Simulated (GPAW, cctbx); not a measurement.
# NaCl under hydrostatic strain (PBE): the 111 structure factor

Question: how do the X-ray and electron structure factors of 111 follow the lattice constant, and does the bonding part keep its size?

NaCl (Fm-3m, 8 atoms in the cube) is run at 7 fixed lattice constants; settings at the smallest: PBE, 600 eV, 7×7×7 k-points, Fermi–Dirac width 0.02 eV. All densities: GPAW, PBE, all-electron density rebuilt from PAW, static atoms, no spin–orbit coupling; “free” means superposed spherical PBE atoms. F and V are absolute values.

| a (Å) | d (Å) | F free (e) | F crystal (e) | ΔF (e) | V free (V) | V crystal (V) | Δρ at the bond midpoint (e/Å³) |
| --- | --- | --- | --- | --- | --- | --- | --- |
| 5.4720 | 3.1593 | 17.72 | 18.48 | +0.76 | 1.754 | 1.542 | +0.01 |
| 5.5575 | 3.2086 | 17.90 | 18.68 | +0.78 | 1.676 | 1.462 | +0.01 |
| 5.6316 | 3.2514 | 18.06 | 18.86 | +0.80 | 1.612 | 1.395 | +0.01 |
| 5.7000 | 3.2909 | 18.20 | 19.02 | +0.82 | 1.555 | 1.335 | +0.01 |
| 5.7741 | 3.3337 | 18.34 | 19.19 | +0.84 | 1.496 | 1.273 | +0.01 |
| 5.9280 | 3.4225 | 18.64 | 19.54 | +0.90 | 1.381 | 1.149 | +0.01 |

**Problem.** Fit |V(111)| of the crystal against a and predict it at a = 5.8482 Å.

Take x = a − 5.7. Least squares by hand for |V| = A + B·x, n = 6: Σx = -0.13680, Σy = 8.1560, Σx² = 0.134444, Σxy = -0.2990. B = (nΣxy − ΣxΣy)/(nΣx² − (Σx)²) = -0.8610, A = (Σy − BΣx)/n = 1.3397. Residuals: +0.006, 0.000, -0.004, -0.005, -0.003, +0.006 V.

At x = 0.1482 the line gives 1.212 V.

A parabola through the same points has an x² coefficient of +0.1968 (r.m.s. residual 0.000, against 0.004 for the line) and gives 1.212 V.

The withheld run gives 1.212 V: the line misses by 0.000 and the parabola by 0.000 V, on a range of 0.393 V across the series. The line's close hit is chance: its residuals are curved and cross zero near this point. Its full row: a (Å) 5.8482, d (Å) 3.3765, F free (e) 18.49, F crystal (e) 19.36, ΔF (e) +0.87, V free (V) 1.440, V crystal (V) 1.212, Δρ at the bond midpoint (e/Å³) +0.01.

|V| falls by 0.049 V, or 3.7 %, for each per cent of expansion. The bonding part ΔF goes from +0.76 e at the smallest cell to +0.90 e at the largest, so it grows as the cell expands. In V it is worth -12.1 to -16.8 %.

Measured cost of this study's runs, whether or not they are used above (NaCl), on shared hosts:

| program | run | level | atoms | k-mesh | cutoff | hardware | runs | wall time |
| --- | --- | --- | --- | --- | --- | --- | --- | --- |
| GPAW | SCF and density | PBE | 2 | 7×7×7 | 600 eV | 4 MPI ranks of Arm Neoverse N1 | 7 | 8.1 to 13 s each |
| cctbx | structure factors | – | – | – | – | 1 thread of Arm Neoverse N1 | 7 | 0.43 to 0.66 s each |

Each time is that of one step. Some steps read the files of earlier runs, which need not all be listed here.
